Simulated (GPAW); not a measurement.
# zigzag Fe chain, bond 2.597 A: from the magnetic state to anisotropy

Aim: the anisotropy of zigzag Fe chain, bond 2.597 A from the Kohn–Sham states of one collinear run.

Program: GPAW 26.7.0. Level of theory: PBE; plane waves with GPAW's PAW setups, scalar-relativistic. Results are calculated unless marked as measured.

This is a report of a sequence of runs, with most program output left out.

## Step 1: Set-up

The cell holds 2 atoms: 2 Fe. Cell: a = 12.000 Å, b = 12.000 Å, c = 3.116 Å, α = 90.0°, β = 90.0°, γ = 90.0°. model lattice. Vacuum lies along a and b. The structure's axis is c.

## Step 2: The magnetic state

All later steps read the density of this run.

File order1.py:

```python
import json
import numpy as np
from ase import Atoms
from ase.parallel import paropen, parprint
from gpaw import GPAW

atoms = Atoms(['Fe', 'Fe'],
    cell=[[12.0, 0.0, 0.0],
         [0.0, 12.0, 0.0],
         [0.0, 0.0, 3.1164]],
    scaled_positions=[[0.41343333, 0.5, 0.0],
         [0.58656667, 0.5, 0.5]],
    pbc=True,
    magmoms=[2.8, 2.8])
atoms.calc = GPAW(mode={'name': 'pw', 'ecut': 550},
    xc='PBE',
    kpts={'size': (1, 1, 10), 'gamma': True},
    occupations={'name': 'fermi-dirac', 'width': 0.05},
    convergence={'density': 1e-05, 'energy': 1e-05},
    maxiter=200,
    symmetry={'tolerance': 1e-4},
    txt='order1.txt')
e = atoms.get_potential_energy(force_consistent=True)
res = {'free_energy': e, 'energy_sigma0': atoms.get_potential_energy(), 'fermi_energy': atoms.calc.get_fermi_level()}
res['moments'] = atoms.get_magnetic_moments().tolist()
res['total'] = atoms.get_magnetic_moment()
parprint('site moments (muB):', np.round(res['moments'], 3))
parprint(f"total moment: {res['total']:.3f} muB")
parprint(f'free energy: {e:.6f} eV')
atoms.calc.write('order1.gpw')
with paropen('results.json', 'w') as f:
    json.dump(res, f)
```

Launch:

```sh
$ OMP_NUM_THREADS=1 python3 order1.py > order1.log
```

It took 49 s on 1 MPI rank of Intel Xeon 6975P-C (Granite Rapids), shared host; peak memory 0.41 GiB.

Read from the output:

| Property | Result |
| --- | --- |
| magnetization | 6.803 μB |
| final state | ferromagnetic |
| largest moment | 3.088 μB |

After 19 cycles the largest moment stands at 3.09 μB.

## Step 3: States for the response

The steps that follow sum over empty states, which the ground-state run does not converge; 18 states a spin are converged here at the frozen density and written with their wave functions.

It starts from the saved density of the lowest of the states tried.

File nscf.py:

```python
from gpaw import GPAW

calc = GPAW('order1.gpw').fixed_density(
    kpts={'size': (1, 1, 16), 'gamma': True},
    nbands=22,
    convergence={'bands': 18, 'eigenstates': 1e-9},
    eigensolver='ppcg',
    parallel={'domain': 1},
    txt='nscf.txt')
calc.write('nscf.gpw', mode='all')
```

Launch:

```sh
$ OMP_NUM_THREADS=1 python3 nscf.py > nscf.log
```

Wall time 61 s (1 MPI rank); peak memory 0.47 GiB.

## Step 4: Easy axis by the force theorem

Spin–orbit coupling is added in the basis of the saved states for each direction of the moments. The change in the band energy is the anisotropy energy, with no new self-consistent run.

File anisotropy.py:

```python
import json
import numpy as np
from ase.parallel import paropen, parprint
from gpaw import GPAW
from gpaw.spinorbit import soc_eigenstates

calc = GPAW('nscf.gpw')
angles = [[0.0, 0.0], [90.0, 0.0], [90.0, 90.0], [45.0, 0.0]]  # theta, phi in degrees
res = {'rows': []}
for scale in [1.0, 0.5, 2.0]:
    e0 = None
    for theta, phi in angles:
        soc = soc_eigenstates(calc, n2=18, scale=scale, theta=theta, phi=phi)
        e = soc.calculate_band_energy()
        e0 = e if e0 is None else e0
        orbital = soc.get_orbital_magnetic_moments()
        res['rows'].append([scale, theta, phi, 1000 * (e - e0), orbital.tolist()])
        parprint(f'scale {scale} theta {theta:6.1f} phi {phi:6.1f}  dE = {1000 * (e - e0):9.4f} meV  |L| =', np.round(np.linalg.norm(orbital, axis=1), 4))
with paropen('results.json', 'w') as f:
    json.dump(res, f)
```

Launch:

```sh
$ OMP_NUM_THREADS=1 python3 anisotropy.py > anisotropy.log
```

The job ended after 2.5 s (1 MPI rank; peak memory 0.23 GiB).

Directions, in the order of the table: z (the chain axis); x; y; 0.50 of the way from z (the chain axis) to x.

Theta from the Cartesian z axis, phi from x; spin up lies along the direction. Anisotropy, by row:

```
spin-orbit scale  theta (degrees)  phi (degrees)  band energy less the first direction's (meV a cell)  orbital moment of atom 1 along the direction (μB)  sum of orbital moments along the direction (μB a cell)
               1                0              0                                                    0                                             0.1234                                                  0.2467
               1               90              0                                               0.5015                                             0.1143                                                  0.2285
               1               90             90                                              -0.7122                                             0.1312                                                  0.2624
               1               45              0                                               0.2556                                             0.1186                                                  0.2372
             0.5                0              0                                                    0                                            0.06192                                                  0.1238
             0.5               90              0                                               0.1277                                            0.05728                                                  0.1146
             0.5               90             90                                              -0.1819                                            0.06583                                                  0.1317
             0.5               45              0                                              0.06419                                            0.05957                                                  0.1191
               2                0              0                                                    0                                             0.2443                                                  0.4885
               2               90              0                                                1.902                                             0.2271                                                  0.4541
               2               90             90                                               -2.719                                             0.2598                                                  0.5195
               2               45              0                                                1.019                                              0.234                                                  0.4679
```

## Step 5: Results

| Item | Value |
| --- | --- |
| state | ferromagnetic |
| largest site moment | 3.09 μB |
| spread of the directions' energies | 1.21 meV a cell |
| easiest direction tried | y |

In words: About the ferromagnetic state the directions differ by 1.21 meV a cell, with y easiest. The anisotropy comes from the force theorem at a frozen potential; it needs a check on a finer mesh, and shape anisotropy is not in it. Doubling the coupling multiplies the difference between the first two directions by 3.8; second-order perturbation theory gives 4.

[Logs and program files are shortened in this print: banners, set-up blocks, solver, clock and traceback lines can be left out without a mark of their own.]

[Logs are printed without paths, hosts, clocks, repeated set-up lines and the standing remarks that a program may print on its own settings, such as how far it seeks lower states.]

[Hosts, paths, dates, database ids (printed as entryN), source tags and the programs' standing remarks are cut or masked in the printed files.]

[Where a cell is said to come from a database of computed structures, the database is the Materials Project.]
